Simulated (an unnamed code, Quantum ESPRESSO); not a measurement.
# Screening and band shifts of Ta2NF2 MXene, 1 layer, part 3 of 6

How does Ta2NF2 MXene, 1 layer respond to a gate-like field without added charge?

Quantum ESPRESSO 7.5; plane-wave DFT, PBE, GBRV ultrasoft pseudopotentials; geometry and cross-check by the unnamed code with PAW datasets.

So far. Step 3 (Self-consistent run: no field): The run needed 15 iterations to bring the estimated error under 1e-09 Ry; the largest force on any atom, held or free, is 0.03 eV/Å. Step 4 (Potential by pp.x): The vacuum is flat to 0.1 meV/Å, so its level is well defined. Inside the slab the curve depends on the local part of the pseudopotentials; only the vacuum level has a meaning of its own.

## Step 5: Bands along a path: no field

The density is frozen and the levels are solved along a path.

f0.bands.in reads:

```
&control
  prefix = 'f0.bands'
  outdir = './out'
  pseudo_dir = './pseudo'
  calculation = 'bands'
  tefield = .true.
  dipfield = .true.
/
&system
  ibrav = 0
  nat = 5
  ntyp = 3
  ecutwfc = 40
  ecutrho = 200
  occupations = 'smearing'
  smearing = 'fd'
  degauss = 0.004
  edir = 3
  emaxpos = 0.97
  eopreg = 0.04
  eamp = 0.0
  nbnd = 28
/
&electrons
  conv_thr = 1e-07
  mixing_beta = 0.4
  electron_maxstep = 120
  mixing_mode = 'local-TF'
/
ATOMIC_SPECIES
  F   18.9984  f_pbe_v1.4.uspp.F.UPF
  Ta  180.9479  ta_pbe_v1.uspp.F.UPF
  N   14.0070  n_pbe_v1.2.uspp.F.UPF
CELL_PARAMETERS angstrom
  3.30397321965868 -0.00000000000000 0.00000000000000
  -1.65198660982934 2.86132474164788 -0.00000000000000
  0.00000000000000 0.00000000000000 21.58023969270000
ATOMIC_POSITIONS crystal
  F   0.333333333333 0.666666666667 0.392431033933
  Ta  0.666666666667 0.333333333333 0.454121243524
  N   -0.000000000000 -0.000000000000 0.499999999419
  Ta  0.333333333333 0.666666666667 0.545878755321
  F   0.666666666667 0.333333333333 0.607568967804
K_POINTS crystal_b
4
  0.0000000000 0.0000000000 0.0000000000 14
  0.5000000000 0.0000000000 0.0000000000 14
  0.3333333333 0.3333333333 0.0000000000 14
  0.0000000000 0.0000000000 0.0000000000 1
```

Command:

```bash
$ cp -r out/f0.save out/f0.bands.save
$ cp out/f0.xml out/f0.bands.xml
$ OMP_NUM_THREADS=1 mpirun -n 4 pw.x -nk 4 -in f0.bands.in > f0.bands.out
```

Log:

```text
[banner, memory and clock lines left out]
Program PWSCF v.7.5 starts

          URL

     Presently no symmetry can be used with electric field

     Atomic positions and unit cell read from directory:
     ./out/f0.bands.save/

     G-vector sticks info

     bravais-lattice index     =            0
     lattice parameter (alat)  =       6.2436  a.u.
     unit-cell volume          =    1376.7546 (a.u.)^3
     number of atoms/cell      =            5
     number of atomic types    =            3
     number of electrons       =        45.00
     number of Kohn-Sham states=           28
     kinetic-energy cutoff     =      40.0000  Ry
     charge density cutoff     =     200.0000  Ry
     Exchange-correlation= SLA  PW   PBE  PBE
                           (   1   4   3   4   0   0   0)

     celldm(1)=   6.243605  celldm(2)=   0.000000  celldm(3)=   0.000000
     celldm(4)=   0.000000  celldm(5)=   0.000000  celldm(6)=   0.000000

     crystal axes: (cart. coord. in units of alat)
               a(1) = (   1.000000  -0.000000   0.000000 )
               a(2) = (  -0.500000   0.866025  -0.000000 )
               a(3) = (   0.000000   0.000000   6.531602 )

     reciprocal axes: (cart. coord. in units 2 pi/alat)
               b(1) = (  1.000000  0.577350 -0.000000 )
               b(2) = (  0.000000  1.154701 -0.000000 )
               b(3) = (  0.000000  0.000000  0.153102 )

     PseudoPot. # 1 for F  read from file:
     ./pseudo/f_pbe_v1.4.uspp.F.UPF
     Pseudo is Ultrasoft, Zval =  7.0
     Generated by new atomic code, or converted to UPF format
     Using radial grid of  799 points,  4 beta functions with:
                l(1) =   0
                l(2) =   0
                l(3) =   1
                l(4) =   1
     Q(r) pseudized with  8 coefficients,  rinner =    0.950   0.950   0.950

     PseudoPot. # 2 for Ta read from file:
     ./pseudo/ta_pbe_v1.uspp.F.UPF
     Pseudo is Ultrasoft + core correction, Zval = 13.0
     Generated by new atomic code, or converted to UPF format
     Using radial grid of  921 points,  7 beta functions with:
                l(1) =   0
                l(2) =   0
                l(3) =   1
                l(4) =   1
                l(5) =   2
                l(6) =   2
                l(7) =   3
     Q(r) pseudized with  6 coefficients,  rinner =    1.300   1.300   1.300
                                                       1.300   1.300   1.300
                                                       1.300

     PseudoPot. # 3 for N  read from file:
     ./pseudo/n_pbe_v1.2.uspp.F.UPF
     Pseudo is Ultrasoft + core correction, Zval =  5.0
     Generated by new atomic code, or converted to UPF format
     Using radial grid of  729 points,  4 beta functions with:
                l(1) =   0
                l(2) =   0
                l(3) =   1
                l(4) =   1
     Q(r) pseudized with  8 coefficients,  rinner =    0.900   0.900   0.900

     atomic species   valence    mass     pseudopotential
     F                 7.00    18.99840     F ( 1.00)
     Ta               13.00   180.94790     Ta( 1.00)
     N                 5.00    14.00700     N ( 1.00)

     No symmetry found

   Cartesian axes

     site n.     atom                  positions (alat units)
         1        F      tau(   1) = (  -0.0000000   0.5773503   2.5632035  )
         2        Ta     tau(   2) = (   0.5000000   0.2886751   2.9661394  )
         3        N      tau(   3) = (   0.0000000   0.0000000   3.2658012  )
         4        Ta     tau(   4) = (  -0.0000000   0.5773503   3.5654630  )
         5        F      tau(   5) = (   0.5000000   0.2886751   3.9683990  )

     number of k points=    43  Fermi-Dirac smearing, width (Ry)=  0.0040
                       cart. coord. in units 2pi/alat
        k(    1) = (   0.0000000   0.0000000   0.0000000), wk =   0.0465116
        k(    2) = (   0.0357143   0.0206197   0.0000000), wk =   0.0465116
        k(    3) = (   0.0714286   0.0412393   0.0000000), wk =   0.0465116
        k(    4) = (   0.1071429   0.0618590   0.0000000), wk =   0.0465116
        k(    5) = (   0.1428571   0.0824786   0.0000000), wk =   0.0465116
        k(    6) = (   0.1785714   0.1030983   0.0000000), wk =   0.0465116
        k(    7) = (   0.2142857   0.1237179   0.0000000), wk =   0.0465116
        k(    8) = (   0.2500000   0.1443376   0.0000000), wk =   0.0465116
        k(    9) = (   0.2857143   0.1649572   0.0000000), wk =   0.0465116
        k(   10) = (   0.3214286   0.1855769   0.0000000), wk =   0.0465116
        k(   11) = (   0.3571429   0.2061965   0.0000000), wk =   0.0465116
        k(   12) = (   0.3928571   0.2268162   0.0000000), wk =   0.0465116
        k(   13) = (   0.4285714   0.2474358   0.0000000), wk =   0.0465116
        k(   14) = (   0.4642857   0.2680555   0.0000000), wk =   0.0465116
        k(   15) = (   0.5000000   0.2886751   0.0000000), wk =   0.0465116
        k(   16) = (   0.4880952   0.3092948   0.0000000), wk =   0.0465116
        k(   17) = (   0.4761905   0.3299144   0.0000000), wk =   0.0465116
        k(   18) = (   0.4642857   0.3505341   0.0000000), wk =   0.0465116
        k(   19) = (   0.4523810   0.3711537   0.0000000), wk =   0.0465116
        k(   20) = (   0.4404762   0.3917734   0.0000000), wk =   0.0465116
        k(   21) = (   0.4285714   0.4123930   0.0000000), wk =   0.0465116
        k(   22) = (   0.4166667   0.4330127   0.0000000), wk =   0.0465116
        k(   23) = (   0.4047619   0.4536324   0.0000000), wk =   0.0465116
        k(   24) = (   0.3928571   0.4742520   0.0000000), wk =   0.0465116
        k(   25) = (   0.3809524   0.4948717   0.0000000), wk =   0.0465116
        k(   26) = (   0.3690476   0.5154913   0.0000000), wk =   0.0465116
        k(   27) = (   0.3571429   0.5361110   0.0000000), wk =   0.0465116
        k(   28) = (   0.3452381   0.5567306   0.0000000), wk =   0.0465116
        k(   29) = (   0.3333333   0.5773503   0.0000000), wk =   0.0465116
        k(   30) = (   0.3095238   0.5361110   0.0000000), wk =   0.0465116
        k(   31) = (   0.2857143   0.4948717   0.0000000), wk =   0.0465116
        k(   32) = (   0.2619048   0.4536324   0.0000000), wk =   0.0465116
        k(   33) = (   0.2380952   0.4123930   0.0000000), wk =   0.0465116
        k(   34) = (   0.2142857   0.3711537   0.0000000), wk =   0.0465116
        k(   35) = (   0.1904762   0.3299144   0.0000000), wk =   0.0465116
        k(   36) = (   0.1666667   0.2886751   0.0000000), wk =   0.0465116
        k(   37) = (   0.1428571   0.2474358   0.0000000), wk =   0.0465116
        k(   38) = (   0.1190476   0.2061965   0.0000000), wk =   0.0465116
[...]
-23.8466 -23.8347 -15.0886  -7.4333  -6.3378  -5.8217  -5.7762  -5.6039
    -5.5865  -4.7978  -4.6799  -4.2612  -1.4478   1.8505   2.1435   3.5814
     3.9572   4.2062   4.8975   5.5543

          k = 0.4405 0.3918 0.0000 (  5876 PWs)   bands (ev):

   -67.2858 -67.2496 -34.4180 -34.2854 -34.0783 -33.6669 -33.5961 -33.5204
   -23.8445 -23.8335 -15.0823  -7.3586  -6.3621  -5.8027  -5.7915  -5.5981
    -5.5844  -4.8825  -4.6885  -4.2734  -1.3229   1.6932   2.0066   3.7585
     4.0070   4.1734   4.8934   5.5085

          k = 0.4286 0.4124 0.0000 (  5882 PWs)   bands (ev):

   -67.2843 -67.2506 -34.4080 -34.2827 -34.0988 -33.6741 -33.5938 -33.5189
   -23.8422 -23.8322 -15.0753  -7.2703  -6.3803  -5.8395  -5.7681  -5.6034
    -5.5725  -4.9632  -4.7020  -4.2867  -1.1778   1.5385   1.8541   3.9246
     4.0572   4.1529   4.8961   5.4546

          k = 0.4167 0.4330 0.0000 (  5882 PWs)   bands (ev):

   -67.2826 -67.2518 -34.3964 -34.2798 -34.1212 -33.6823 -33.5902 -33.5180
   -23.8397 -23.8309 -15.0677  -7.1701  -6.3915  -5.8844  -5.7545  -5.6030
    -5.5774  -5.0259  -4.7207  -4.3005  -1.0148   1.3887   1.6907   4.0669
     4.0775   4.1744   4.9139   5.3986

          k = 0.4048 0.4536 0.0000 (  5870 PWs)   bands (ev):

   -67.2807 -67.2533 -34.3833 -34.2770 -34.1448 -33.6908 -33.5856 -33.5179
   -23.8372 -23.8296 -15.0600  -7.0603  -6.3950  -5.9342  -5.7602  -5.5986
    -5.5985  -5.0600  -4.7448  -4.3140  -0.8357   1.2451   1.5204   4.0685
     4.1715   4.2351   4.9561   5.3444

          k = 0.3929 0.4743 0.0000 (  5872 PWs)   bands (ev):

   -67.2786 -67.2549 -34.3690 -34.2746 -34.1690 -33.6994 -33.5801 -33.5191
   -23.8347 -23.8284 -15.0525  -6.9432  -6.3912  -5.9861  -5.8039  -5.6150
    -5.5922  -5.0657  -4.7738  -4.3266  -0.6419   1.1086   1.3459   4.0592
     4.2311   4.3034   5.0253   5.2962

          k = 0.3810 0.4949 0.0000 (  5856 PWs)   bands (ev):

   -67.2763 -67.2567 -34.3534 -34.2726 -34.1930 -33.7072 -33.5738 -33.5214
   -23.8324 -23.8274 -15.0455  -6.8219  -6.3806  -6.0378  -5.8868  -5.6145
    -5.5849  -5.0524  -4.8065  -4.3379  -0.4345   0.9800   1.1698   4.0573
     4.2505   4.3681   5.1114   5.2584

          k = 0.3690 0.5155 0.0000 (  5832 PWs)   bands (ev):

   -67.2739 -67.2588 -34.3368 -34.2712 -34.2165 -33.7137 -33.5668 -33.5250
   -23.8303 -23.8267 -15.0395  -6.6996  -6.3648  -6.0872  -5.9893  -5.6049
    -5.5783  -5.0291  -4.8416  -4.3473  -0.2149   0.8597   0.9940   4.0651
     4.2422   4.4222   5.1951   5.2352

          k = 0.3571 0.5361 0.0000 (  5838 PWs)   bands (ev):

   -67.2714 -67.2610 -34.3197 -34.2705 -34.2389 -33.7188 -33.5595 -33.5301
   -23.8286 -23.8263 -15.0348  -6.5803  -6.3474  -6.1321  -6.0949  -5.5931
    -5.5737  -5.0018  -4.8774  -4.3543   0.0155   0.7483   0.8201   4.0832
     4.2174   4.4608   5.2300   5.2578

          k = 0.3452 0.5567 0.0000 (  5844 PWs)   bands (ev):

   -67.2688 -67.2635 -34.3026 -34.2704 -34.2591 -33.7220 -33.5518 -33.5364
   -23.8274 -23.8262 -15.0317  -6.4701  -6.3412  -6.1839  -6.1685  -5.5824
    -5.5721  -4.9730  -4.9121  -4.3587   0.2545   0.6469   0.6496   4.1114
     4.1842   4.4815   5.2434   5.2856

          k = 0.3333 0.5774 0.0000 (  5832 PWs)   bands (ev):

   -67.2661 -67.2661 -34.2916 -34.2707 -34.2707 -33.7229 -33.5438 -33.5438
   -23.8266 -23.8265 -15.0306  -6.3819  -6.3819  -6.2171  -6.1857  -5.5749
    -5.5749  -4.9437  -4.9437  -4.3602   0.4841   0.4841   0.5721   4.1472
     4.1472   4.4871   5.2721   5.2721

          k = 0.3095 0.5361 0.0000 (  5840 PWs)   bands (ev):

   -67.2719 -67.2606 -34.3155 -34.2719 -34.2407 -33.7189 -33.5619 -33.5275
   -23.8285 -23.8266 -15.0355  -6.5458  -6.3456  -6.1687  -6.0968  -5.5972
    -5.5745  -4.9919  -4.8829  -4.3546   0.1728   0.3864   1.0221   4.0710
     4.2090   4.4895   5.1273   5.3504

          k = 0.2857 0.4949 0.0000 (  5844 PWs)   bands (ev):

   -67.2784 -67.2550 -34.3375 -34.2714 -34.2020 -33.7076 -33.5830 -33.5113
   -23.8323 -23.8290 -15.0514  -6.6875  -6.3814  -6.0983  -5.9703  -5.6400
    -5.5945  -5.0164  -4.8171  -4.3409  -0.1041   0.2653   1.5323   3.9957
     4.1630   4.5674   4.8664   5.4106

          k = 0.2619 0.4536 0.0000 (  5862 PWs)   bands (ev):

   -67.2855 -67.2497 -34.3494 -34.2659 -34.1635 -33.6915 -33.6055 -33.4960
   -23.8379 -23.8339 -15.0794  -6.7812  -6.4104  -6.0398  -5.9071  -5.6804
    -5.6223  -5.0217  -4.7484  -4.3259  -0.3394   0.1815   2.0055   3.9121
     3.9964   4.5495   4.6960   5.4002

          k = 0.2381 0.4124 0.0000 (  5868 PWs)   bands (ev):

   -67.2931 -67.2446 -34.3518 -34.2528 -34.1260 -33.6731 -33.6272 -33.4816
   -23.8451 -23.8416 -15.1197  -6.8251  -6.4267  -6.0118  -5.9418  -5.6800
    -5.6330  -5.0172  -4.6841  -4.3138  -0.5284   0.1353   2.3868   3.7487
     3.7890   4.2591   4.7999   5.2802

          k = 0.2143 0.3712 0.0000 (  5888 PWs)   bands (ev):

   -67.3010 -67.2400 -34.3471 -34.2306 -34.0896 -33.6549 -33.6460 -33.4691
   -23.8537 -23.8521 -15.1713  -6.8271  -6.4375  -6.0364  -6.0117  -5.6653
    -5.6123  -5.0081  -4.6344  -4.3013  -0.6692   0.1236   2.5944   3.4586
     3.6149   4.0775   4.8514   5.0601

          k = 0.1905 0.3299 0.0000 (  5888 PWs)   bands (ev):

   -67.3089 -67.2359 -34.3386 -34.1983 -34.0535 -33.6598 -33.6384 -33.4587
   -23.8653 -23.8634 -15.2321  -6.8045  -6.4682  -6.1306  -6.0040  -5.6770
    -5.5722  -4.9872  -4.6081  -4.2810  -0.7618   0.1393   2.5532   3.1757
     3.4943   3.9739   4.7396   4.8836

          k = 0.1667 0.2887 0.0000 (  5904 PWs)   bands (ev):

   -67.3168 -67.2324 -34.3306 -34.1568 -34.0167 -33.6675 -33.6250 -33.4515
   -23.8810 -23.8738 -15.2990  -6.7788  -6.5629  -6.1735  -5.9491  -5.7275
    -5.5294  -4.9388  -4.6108  -4.2509  -0.8080   0.1670   2.3454   2.9436
     3.4261   3.8935   4.3930   4.8526

          k = 0.1429 0.2474 0.0000 (  5892 PWs)   bands (ev):

   -67.3242 -67.2294 -34.3258 -34.1072 -33.9789 -33.6682 -33.6148 -33.4482
   -23.8990 -23.8847 -15.3684  -6.7603  -6.7213  -6.1777  -5.8331  -5.7904
    -5.4930  -4.8578  -4.6413  -4.2173  -0.8098   0.1805   2.1288   2.7904
     3.3155   3.8310   4.0041   4.7986

          k = 0.1190 0.2062 0.0000 (  5911 PWs)   bands (ev):

   -67.3310 -67.2269 -34.3256 -34.0523 -33.9421 -33.6622 -33.6081 -33.4494
   -23.9182 -23.8954 -15.4362  -6.9077  -6.7421  -6.2099  -5.8038  -5.6785
    -5.4665  -4.7549  -4.6864  -4.1910  -0.7699   0.1486   1.9798   2.7258
     3.1515   3.6035   3.7909   4.7196

          k = 0.0952 0.1650 0.0000 (  5891 PWs)   bands (ev):

   -67.3369 -67.2250 -34.3290 -33.9951 -33.9085 -33.6502 -33.6042 -33.4552
   -23.9373 -23.9053 -15.4984  -7.0960  -6.7115  -6.2901  -5.7429  -5.5372
    -5.4513  -4.7109  -4.6462  -4.1800  -0.6917   0.0601   1.8843   2.7209
     3.0098   3.2450   3.7662   4.6241

          k = 0.0714 0.1237 0.0000 (  5889 PWs)   bands (ev):

   -67.3418 -67.2236 -34.3346 -33.9400 -33.8812 -33.6351 -33.6027 -33.4652
   -23.9549 -23.9140 -15.5513  -7.2660  -6.6628  -6.3810  -5.6441  -5.4642
    -5.4579  -4.6658  -4.5471  -4.1873  -0.5825  -0.0640   1.7653   2.5956
     2.9930   3.1280   3.7509   4.5256

          k = 0.0476 0.0825 0.0000 (  5911 PWs)   bands (ev):

   -67.3454 -67.2226 -34.3402 -33.8925 -33.8619 -33.6202 -33.6031 -33.4770
   -23.9692 -23.9207 -15.5916  -7.4007  -6.6011  -6.4559  -5.5426  -5.5085
    -5.4438  -4.5559  -4.4702  -4.2077  -0.4590  -0.1873   1.6066   2.3156
     3.1100   3.3044   3.7444   4.4401

          k = 0.0238 0.0412 0.0000 (  5905 PWs)   bands (ev):

   -67.3477 -67.2220 -34.3441 -33.8591 -33.8506 -33.6091 -33.6043 -33.4870
   -23.9784 -23.9250 -15.6168  -7.4869  -6.5442  -6.5037  -5.5759  -5.4660
    -5.4384  -4.4506  -4.4236  -4.2285  -0.3534  -0.2773   1.4737   2.0871
     3.2574   3.5760   3.7482   4.3820

          k = 0.0000 0.0000 0.0000 (  5903 PWs)   bands (ev):

   -67.3484 -67.2218 -34.3454 -33.8468 -33.8468 -33.6051 -33.6051 -33.4909
   -23.9817 -23.9264 -15.6254  -7.5166  -6.5200  -6.5200  -5.6066  -5.4373
    -5.4373  -4.4086  -4.4086  -4.2370  -0.3103  -0.3103   1.4231   2.0003
     3.3220   3.7535   3.7535   4.3588

     XML data file, pseudopotentials, collected wavefunctions

[key lines of the parts left out:]
Dipole field          0.0000 Ry au,
```

Band numbers count within the set of bands kept for display. The electronic bands at the labelled points (eV, zero at the Fermi level; # counts the bands kept):

| point | #7 | #8 | #9 | #10 | #11 | #12 | #13 | #14 |
| --- | --- | --- | --- | --- | --- | --- | --- | --- |
| Γ | -6.33 | -2.41 | -2.41 | -0.67 | -0.09 | 1.23 | 1.66 | 1.66 |
| halfway | -6.34 | -3.22 | -1.32 | -0.45 | 0.76 | 1.33 | 1.84 | 1.88 |
| M | -6.33 | -3.78 | 0.22 | 0.33 | 0.97 | 1.77 | 2.22 | 2.82 |
| halfway | -6.40 | -3.11 | -0.71 | -0.40 | 1.97 | 1.98 | 2.08 | 2.82 |
| K | -6.45 | -1.61 | -1.61 | -1.52 | 2.05 | 2.05 | 2.39 | 3.18 |
| halfway | -6.35 | -2.90 | -1.93 | 0.25 | 0.85 | 1.33 | 1.80 | 2.30 |
| Γ | -6.33 | -2.41 | -2.41 | -0.67 | -0.09 | 1.23 | 1.66 | 1.66 |

## Step 6: Self-consistent run: field 0.1 V/Å

eamp is the field in Hartree atomic units (1 a.u. = 51.42 V/Å). With dipfield on, it is the field in the vacuum beside an isolated sheet. The run starts from the density of the one before.

f1.in reads:

```
&control
  prefix = 'f1'
  outdir = './out'
  pseudo_dir = './pseudo'
  calculation = 'scf'
  tprnfor = .true.
  tefield = .true.
  dipfield = .true.
/
&system
  ibrav = 0
  nat = 5
  ntyp = 3
  ecutwfc = 40
  ecutrho = 200
  occupations = 'smearing'
  smearing = 'fd'
  degauss = 0.004
  edir = 3
  emaxpos = 0.97
  eopreg = 0.04
  eamp = 0.00194469
/
&electrons
  conv_thr = 1e-09
  mixing_beta = 0.4
  electron_maxstep = 120
  mixing_mode = 'plain'
  startingpot = 'file'
/
ATOMIC_SPECIES
  F   18.9984  f_pbe_v1.4.uspp.F.UPF
  Ta  180.9479  ta_pbe_v1.uspp.F.UPF
  N   14.0070  n_pbe_v1.2.uspp.F.UPF
CELL_PARAMETERS angstrom
  3.30397321965868 -0.00000000000000 0.00000000000000
  -1.65198660982934 2.86132474164788 -0.00000000000000
  0.00000000000000 0.00000000000000 21.58023969270000
ATOMIC_POSITIONS crystal
  F   0.333333333333 0.666666666667 0.392431033933
  Ta  0.666666666667 0.333333333333 0.454121243524
  N   -0.000000000000 -0.000000000000 0.499999999419
  Ta  0.333333333333 0.666666666667 0.545878755321
  F   0.666666666667 0.333333333333 0.607568967804
K_POINTS automatic
  12 12 1 0 0 0
```

Command:

```bash
$ cp -r out/f0.save out/f1.save
$ OMP_NUM_THREADS=1 mpirun -n 4 pw.x -nk 4 -in f1.in > f1.out
```

Log:

```text
[banner, memory and clock lines left out]
Program PWSCF v.7.5 starts
[...]
number of electrons       =        45.00
     number of Kohn-Sham states=           28
     kinetic-energy cutoff     =      40.0000  Ry
     charge density cutoff     =     200.0000  Ry
[...]
number of k points=    74  Fermi-Dirac smearing, width (Ry)=  0.0040
[...]
Dense  grid:    65541 G-vectors     FFT dimensions: (  30,  30, 192)
[...]
The initial density is read from file :
[...]
negative rho (up, down):  1.914E-01 0.000E+00
[...]
Starting wfcs are   38 randomized atomic wfcs
[...]
negative rho (up, down):  1.914E-01 0.000E+00
[...]
estimated scf accuracy    <       0.02935290 Ry
[...]
negative rho (up, down):  1.914E-01 0.000E+00
[...]
estimated scf accuracy    <       1.32572750 Ry
[...]
negative rho (up, down):  1.914E-01 0.000E+00
[...]
estimated scf accuracy    <       0.00070153 Ry
[...]
negative rho (up, down):  1.914E-01 0.000E+00
[...]
estimated scf accuracy    <       0.00003957 Ry
[...]
negative rho (up, down):  1.914E-01 0.000E+00
[...]
estimated scf accuracy    <       0.00000290 Ry
[...]
negative rho (up, down):  1.914E-01 0.000E+00
[...]
estimated scf accuracy    <       0.00000042 Ry
[...]
negative rho (up, down):  1.914E-01 0.000E+00
[...]
estimated scf accuracy    <       0.00000001 Ry
[...]
negative rho (up, down):  1.914E-01 0.000E+00
[...]
estimated scf accuracy    <          2.6E-09 Ry
[...]
negative rho (up, down):  1.914E-01 0.000E+00
[...]
Computed dipole along edir(3) :
        Dipole                0.0523 Ry au,          0.1329 Debye
        Dipole field          0.0005 Ry au,
        E field amplitude [Ha a.u.]:  1.9447E-03
        Potential amp.        0.1149 Ry
        Total length         39.1495 bohr
[...]
the Fermi energy is     2.1101 ev
!    total energy              =    -401.37528272 Ry
     estimated scf accuracy    <          2.9E-10 Ry
     smearing contrib. (-TS)   =      -0.00137680 Ry
     internal energy E=F+TS    =    -401.37390593 Ry
[...]
one-electron contribution =   -2954.48679329 Ry
     hartree contribution      =    1480.43375649 Ry
     xc contribution           =    -108.79168588 Ry
     ewald contribution        =    1181.47099516 Ry
     electric field correction =      -0.00017841 Ry
     convergence has been achieved in   9 iterations
     negative rho (up, down):  1.914E-01 0.000E+00
[...]
Total force =     0.002981     Total SCF correction =     0.000044
[...]
```

Read from the output:

```
free energy             : -5460.9889 eV
energy at zero smearing : -5460.9796 eV
Fermi energy            : 2.110 eV
dipole along the normal : 0.02767 e·Å
```

The dipole goes from 0.0000 to 0.0277 e Å, 0.2767 e Å per V/Å.

## Step 7: Potential by pp.x

f1.pot.in reads:

```
&inputpp
  prefix = 'f1'
  outdir = './out'
  filplot = 'f1.pot.dat'
  plot_num = 11
/
```

Command:

```bash
$ OMP_NUM_THREADS=1 mpirun -n 4 pp.x -in f1.pot.in > f1.pot.out
```

Read from the output:

| Quantity | Value |
| --- | --- |
| slope of the potential above | 0.1000 eV/Å |
| upper vacuum line continued to the top atoms, over the Fermi level | 3.651 eV |
| slope of the potential below | 0.09995 eV/Å |
| lower vacuum line continued to the bottom atoms, over the Fermi level | 3.716 eV |

The slope in the vacuum is 0.100 eV/Å for an applied 0.10 V/Å, as it should be.

[end of part 3 of 6]

[Logs are printed without paths, hosts, clocks, repeated set-up lines and the standing remarks that a program may print on its own settings, such as how far it seeks lower states.]

[Hosts, paths, dates, database ids (printed as entryN), source tags and the programs' standing remarks are cut or masked in the printed files.]

[Maps of the electrostatic potential energy from the unnamed code leave out the sawtooth potential of an applied field or a dipole correction, so their vacuum need not be flat; planar profiles and work functions include it.]
